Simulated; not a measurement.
# Residual resistivity of an alloy: Al(111) with 4 layers of random Al-Ru, 2x2, part 2 of 2

Wanted: resistance against the alloy's length, first Al(111) with 4 layers of random Al-Ru, 2x2.

unnamed code; plane-wave DFT, PBE, PAW files; ballistic transport by layer matching (Landauer), zero bias; PAW set soft_1.

So far. Step 3 (With 8 alloy layers): Over the solved energies the transmission per spin lies between 1.37 and 1.38, out of 5.49 channels of the lead on average (up to 5.59).

## Step 4: With 12 alloy layers

In 12 layers a share of 0.25 of the sites is given to Ru at random. A fresh draw is used; the growth of the resistance with length is what counts.

System of this step: Al(111) with 12 layers of random Al-Ru, 2x2. The cell holds 72 atoms: 60 Al and 12 Ru. Its edges and angles: a = 5.725 Å, b = 5.725 Å, c = 42.068 Å, α = 90.0°, β = 90.0°, γ = 120.0°. It derives from Al. Regions: lead, 24 atoms (24 Al); scattering region, 48 atoms (36 Al and 12 Ru). The structure is stacked along c, and the current runs across the ab planes.

input.yaml

```yaml
crystal:
  lattice:
    - [5.7246940741, 0.0, 0.0]
    - [-2.862347037, 4.957730497, 0.0]
    - [0.0, 0.0, 42.0677382451]
  atoms:
    - { symbol: Al, position: [0.0, 0.0, 0.0277777778] }
    - { symbol: Al, position: [0.0, 0.5, 0.0277777778] }
    - { symbol: Al, position: [0.5, 0.0, 0.0277777778] }
    - { symbol: Al, position: [0.5, 0.5, 0.0277777778] }
    - { symbol: Al, position: [0.1666666667, 0.3333333333, 0.0833333333] }
    - { symbol: Al, position: [0.1666666667, 0.8333333333, 0.0833333333] }
    - { symbol: Al, position: [0.6666666667, 0.3333333333, 0.0833333333] }
    - { symbol: Al, position: [0.6666666667, 0.8333333333, 0.0833333333] }
    - { symbol: Al, position: [0.3333333333, 0.1666666667, 0.1388888889] }
    - { symbol: Al, position: [0.3333333333, 0.6666666667, 0.1388888889] }
    - { symbol: Al, position: [0.8333333333, 0.1666666667, 0.1388888889] }
    - { symbol: Al, position: [0.8333333333, 0.6666666667, 0.1388888889] }
    - { symbol: Al, position: [0.0, 0.0, 0.1944444444] }
    - { symbol: Al, position: [0.0, 0.5, 0.1944444444] }
    - { symbol: Al, position: [0.5, 0.0, 0.1944444444] }
    - { symbol: Al, position: [0.5, 0.5, 0.1944444444] }
    - { symbol: Al, position: [0.1666666667, 0.3333333333, 0.25] }
    - { symbol: Al, position: [0.1666666667, 0.8333333333, 0.25] }
    - { symbol: Ru, position: [0.6666666667, 0.3333333333, 0.25] }
    - { symbol: Al, position: [0.6666666667, 0.8333333333, 0.25] }
    - { symbol: Ru, position: [0.3333333333, 0.1666666667, 0.3055555556] }
    - { symbol: Ru, position: [0.3333333333, 0.6666666667, 0.3055555556] }
    - { symbol: Al, position: [0.8333333333, 0.1666666667, 0.3055555556] }
    - { symbol: Al, position: [0.8333333333, 0.6666666667, 0.3055555556] }
    - { symbol: Al, position: [0.0, 0.0, 0.3611111111] }
    - { symbol: Ru, position: [0.0, 0.5, 0.3611111111] }
    - { symbol: Al, position: [0.5, 0.0, 0.3611111111] }
    - { symbol: Al, position: [0.5, 0.5, 0.3611111111] }
    - { symbol: Ru, position: [0.1666666667, 0.3333333333, 0.4166666667] }
    - { symbol: Al, position: [0.1666666667, 0.8333333333, 0.4166666667] }
    - { symbol: Ru, position: [0.6666666667, 0.3333333333, 0.4166666667] }
    - { symbol: Al, position: [0.6666666667, 0.8333333333, 0.4166666667] }
    - { symbol: Al, position: [0.3333333333, 0.1666666667, 0.4722222222] }
    - { symbol: Al, position: [0.3333333333, 0.6666666667, 0.4722222222] }
    - { symbol: Ru, position: [0.8333333333, 0.1666666667, 0.4722222222] }
    - { symbol: Al, position: [0.8333333333, 0.6666666667, 0.4722222222] }
    - { symbol: Al, position: [0.0, 0.0, 0.5277777778] }
    - { symbol: Al, position: [0.0, 0.5, 0.5277777778] }
    - { symbol: Al, position: [0.5, 0.0, 0.5277777778] }
    - { symbol: Al, position: [0.5, 0.5, 0.5277777778] }
    - { symbol: Al, position: [0.1666666667, 0.3333333333, 0.5833333333] }
    - { symbol: Al, position: [0.1666666667, 0.8333333333, 0.5833333333] }
    - { symbol: Al, position: [0.6666666667, 0.3333333333, 0.5833333333] }
    - { symbol: Al, position: [0.6666666667, 0.8333333333, 0.5833333333] }
    - { symbol: Ru, position: [0.3333333333, 0.1666666667, 0.6388888889] }
    - { symbol: Al, position: [0.3333333333, 0.6666666667, 0.6388888889] }
    - { symbol: Ru, position: [0.8333333333, 0.1666666667, 0.6388888889] }
    - { symbol: Al, position: [0.8333333333, 0.6666666667, 0.6388888889] }
    - { symbol: Al, position: [0.0, 0.0, 0.6944444444] }
    - { symbol: Ru, position: [0.0, 0.5, 0.6944444444] }
    - { symbol: Al, position: [0.5, 0.0, 0.6944444444] }
    - { symbol: Ru, position: [0.5, 0.5, 0.6944444444] }
    - { symbol: Al, position: [0.1666666667, 0.3333333333, 0.75] }
    - { symbol: Al, position: [0.1666666667, 0.8333333333, 0.75] }
    - { symbol: Al, position: [0.6666666667, 0.3333333333, 0.75] }
    - { symbol: Ru, position: [0.6666666667, 0.8333333333, 0.75] }
    - { symbol: Al, position: [0.3333333333, 0.1666666667, 0.8055555556] }
    - { symbol: Al, position: [0.3333333333, 0.6666666667, 0.8055555556] }
    - { symbol: Al, position: [0.8333333333, 0.1666666667, 0.8055555556] }
    - { symbol: Al, position: [0.8333333333, 0.6666666667, 0.8055555556] }
    - { symbol: Al, position: [0.0, 0.0, 0.8611111111] }
    - { symbol: Al, position: [0.0, 0.5, 0.8611111111] }
    - { symbol: Al, position: [0.5, 0.0, 0.8611111111] }
    - { symbol: Al, position: [0.5, 0.5, 0.8611111111] }
    - { symbol: Al, position: [0.1666666667, 0.3333333333, 0.9166666667] }
    - { symbol: Al, position: [0.1666666667, 0.8333333333, 0.9166666667] }
    - { symbol: Al, position: [0.6666666667, 0.3333333333, 0.9166666667] }
    - { symbol: Al, position: [0.6666666667, 0.8333333333, 0.9166666667] }
    - { symbol: Al, position: [0.3333333333, 0.1666666667, 0.9722222222] }
    - { symbol: Al, position: [0.3333333333, 0.6666666667, 0.9722222222] }
    - { symbol: Al, position: [0.8333333333, 0.1666666667, 0.9722222222] }
    - { symbol: Al, position: [0.8333333333, 0.6666666667, 0.9722222222] }
kpoints:
  mp_grid: { grid: [5, 5, 1] }
hamiltonian:
  xc: pbe
  pseudopotentials: { kind: paw, paw: { folder: soft_1 } }
scf:
  occupations: { method: fermi_dirac, width: 0.1 }
output:
  transmission:
    leads: [[0, 4]]
    kmesh: [10, 10]
    e_range: [-0.05, 0.05]
    de: 0.05
  write_potential: true
  write_density: true
  volumetric_format: npy
```

On the command line:

```console
$ dft run input.yaml --threads 4 --pin off --max-ram 15360MiB --backend cpu --events-out ev --progress --plain --runs-dir out
```

Numbers of over 12 decimals in the logs are rounded to 6 here.

The log of the run:

```text
[...]
Crystal: 72 atoms, lattice volume = 1193.945 Å³
Basis set: ecut = 420 eV, 23469 PW (Γ)
Bands: 258, of which v1, the nominal top of the filled ones, is band 186 counted from 1 (185 counted from 0)
Symmetry: 1 space group operations
[...]
k-points: 13 of 25 (time reversal used)
[...]
SCF iter   1: F=—  HF=-102850.440016 eV  |F-HF|=—  |Δ(HF+E_count)|=         —  Δρ=1.42e-1  dr2=2.43e3  ethr=3.10e-3  ⟨swp⟩=6.5  Hψ=14100  notcnv=0  defer=14
[...]
SCF iter  11: F=-102802.347290 eV  HF=-102802.347290 eV  |F-HF|=2.24e-8  |Δ(HF+E_count)|=   2.83e-8  Δρ=8.41e-7  dr2=2.46e-8  ethr=2.69e-11  ⟨swp⟩=12.7  Hψ=11432  notcnv=0
SCF 1 converged in 11 iterations: F = -102802.347290 eV  dr2 = 2.46e-8
[...]
transmission: 336 of 3328 steps passed
transmission: 666 of 3328 steps passed
[...]
transmission: 3328 of 3328 steps passed
SCF converged after 11 iterations
Free energy (F): -102802.347290 eV
[...]
Internal energy: -102800.874410 eV  (E = F + TS)
E sigma→0 (E₀):  -102801.610850 eV
Entropy (-TS):   -1.472880 eV (-20.457 meV/atom)
Fermi energy:    9.515024 eV
[...]
--- Band table (eV; the first three rows and the last of 13) ---
  k-point 0: bands = [... 182 lower, 9.1525, 9.2073, 9.2401, 9.2628, 9.2947, 9.3353, 9.3606, 9.3788, ... 68 higher]
  k-point 1: bands = [... 182 lower, 9.1941, 9.2099, 9.2902, 9.3243, 9.3372, 9.3794, 9.4578, 9.4859, ... 68 higher]
  k-point 2: bands = [... 182 lower, 9.5248, 9.5584, 9.5647, 9.5799, 9.6886, 9.7316, 9.7440, 9.7814, ... 68 higher]
  k-point 12: bands = [... 182 lower, 9.3305, 9.3700, 9.4173, 9.5070, 9.5649, 9.5949, 9.6064, 9.6509, ... 68 higher]
--- Transmission ---
  basis      : 253 plane waves across, 64 finite elements along
  points     : 52, standing for a mesh of 10 x 10
[...]
channels       : 5.530000e0 a spin
[...]
junction   : crystal 0 to crystal 0, 0.70 to 40.43 Å
    transmission   : 9.269361e-1 a spin
[...]
```

It took 14 min on 4 threads of Arm Neoverse V1, shared host; peak memory 6.7 GiB; 49 min of CPU time.

This step gave:

- free energy: -102802.3473 eV
- energy at zero smearing: -102801.6108 eV
- Fermi energy: 9.515 eV
- transmission per spin nearest the Fermi level: 0.9269
- open channels per spin nearest the Fermi level: 5.53
- step of the lead's potential: 18.8 meV

Per spin. Table of transmission, zone mean by energy, zero at the Fermi level:

```csv
energy (eV),"transmission, zone mean"
-0.0500,0.813
0.0000,0.927
0.0500,0.919
```

Over the solved energies the transmission per spin lies between 0.813 and 0.927, out of 5.47 channels of the lead on average (up to 5.59).

## Step 5: Resistance against length

This step: plane-wave DFT, PBE, PAW files; ballistic transport by layer matching (Landauer), zero bias; residual resistivity from the slope of the area resistance, atoms on the host's lattice; PAW set soft_1.

Numbers from this step:

* resistivity: 125.4 µΩ cm
* intercept: -0.1546 fΩ m²
* scatter about the fit: 0.1412 fΩ m²

Resistance, by row:

```csv
run,length (Å),T,channels N,RA (fΩ m²)
n4,9.348,2.05,5.477,1.118
n8,18.7,1.378,5.49,1.991
n12,28.05,0.8864,5.47,3.463
```

Table of area resistance by length of the alloy:

```csv
length of the alloy (Å),area resistance (fΩ m²)
9.35,1.12
18.70,1.99
28.05,3.46
```

The area resistance goes from 1.1 to 3.5 fΩ m² between 9.3 and 28.0 Å, a slope of 125 µΩ cm.

By hand from the end points: (3.463 − 1.118) fΩ m² / (28.05 − 9.35) Å = 125 µΩ cm, since 1 fΩ m² per Å is 1000 µΩ cm.

## Step 6: Results

| Item | Value |
| --- | --- |
| resistivity from the slope | 125 µΩ cm |
| area resistance over 9.35 Å | 1.12 fΩ m² |
| area resistance over 18.7 Å | 1.99 fΩ m² |
| area resistance over 28.0 Å | 3.46 fΩ m² |

In words: The slope gives 125 µΩ cm. The points scatter by 0.14 fΩ m² about the line, with one random draw a length in a 2x2 cell, so the slope is a rough value. Read with a model of isotropic scattering on a spherical Fermi surface and the lead's 1.5×10¹⁵ S/m², this slope means a mean free path near 4.0 Å; over these lengths the model's slope is within 3 % of its bulk resistivity, though a free path of a few ångströms strains the picture. The atoms sit on the host's lattice, so scattering by size misfit is left out. A lead's potential steps by up to 25 meV from period to period, which the log calls too much, so longer leads could move the result.

[Logs are printed without paths, hosts, clocks, repeated set-up lines and the standing remarks that a program may print on its own settings, such as how far it seeks lower states.]

[Hosts, paths, dates, database ids (printed as entryN), source tags and the programs' standing remarks are cut or masked in the printed files.]
